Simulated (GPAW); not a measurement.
**Core-hole calculation of the S K edge in zinc-blende (ZnS)₁₋ₓ(CdS)ₓ at x = 0.25**

The cell holds 16 atoms: 2 Cd, 8 S and 6 Zn. Cell: a = 7.796 Å, b = 7.796 Å, c = 7.796 Å, α = 60.0°, β = 60.0°, γ = 60.0°. 16-atom zinc-blende cell, 2 of 8 Zn sites taken by Cd at random, lattice constants typed for the ends and interpolated (Vegard), atoms relaxed.

| Item | Value |
| --- | --- |
| method | X-ray absorption from dipole matrix elements to empty bands, plane-wave PAW LDA (and 2 further levels or steps) |
| program | GPAW 26.7.0 |
| settings of one run | absorber element S, edge K, core hole XCH, cutoff 400 eV, 3×3×3 k-mesh, smearing width 0.04 eV, charge keyword -1 e, hole distance 7.796 Å, k mesh spectrum 4×4×4, empty bands 172, core width tabulated 0.59 eV |
| cost | 6 runs, 18 min in all on 4 MPI ranks of Arm Neoverse V2, shared host (the runs of this entry) |
| absorber and edge | S K, atom 4 of the ground-state input (counted from 1) |
| surroundings | 3 Zn at 2.35 Å and 1 Cd at 2.49 Å (distorted tetrahedral) |
| highest intensity below 16 eV | 2.8 eV above the zero, height 1.89 |
| photon energy of the zero, with the added terms | 2458.1 eV (raw 2475.0 eV; LDA puts this hole about 9 eV below PBE, itself good to a few eV) |

The S K edge of atom 4, with 3 Zn at 2.35 Å and 1 Cd at 2.49 Å (distorted tetrahedral), has its highest intensity of the first 16 eV at 2.8 eV above the zero, near 2461 eV in photon energy (LDA puts this hole about 9 eV below PBE, itself good to a few eV), 1.9 times the mean level of the first 20 eV (Gaussian full width 0.9 eV up to 4 eV, rising linearly to 3.5 eV at 25 eV). The mesh is coarse (0.25 Å⁻¹ between points), so small maxima may be mesh ripples.

[Hosts, paths, dates, database ids (printed as entryN), source tags and the programs' standing remarks are cut or masked in the printed files.]

[Lists of maxima count a maximum above −3 eV only where it reaches 4 % of the highest in the window and stands out from its surroundings by 2 % of it (1.5 % where it reaches 55 %); shoulders and weaker maxima are passed over, and of the rest the first, up to two pre-edge ones and the few strongest are named.]
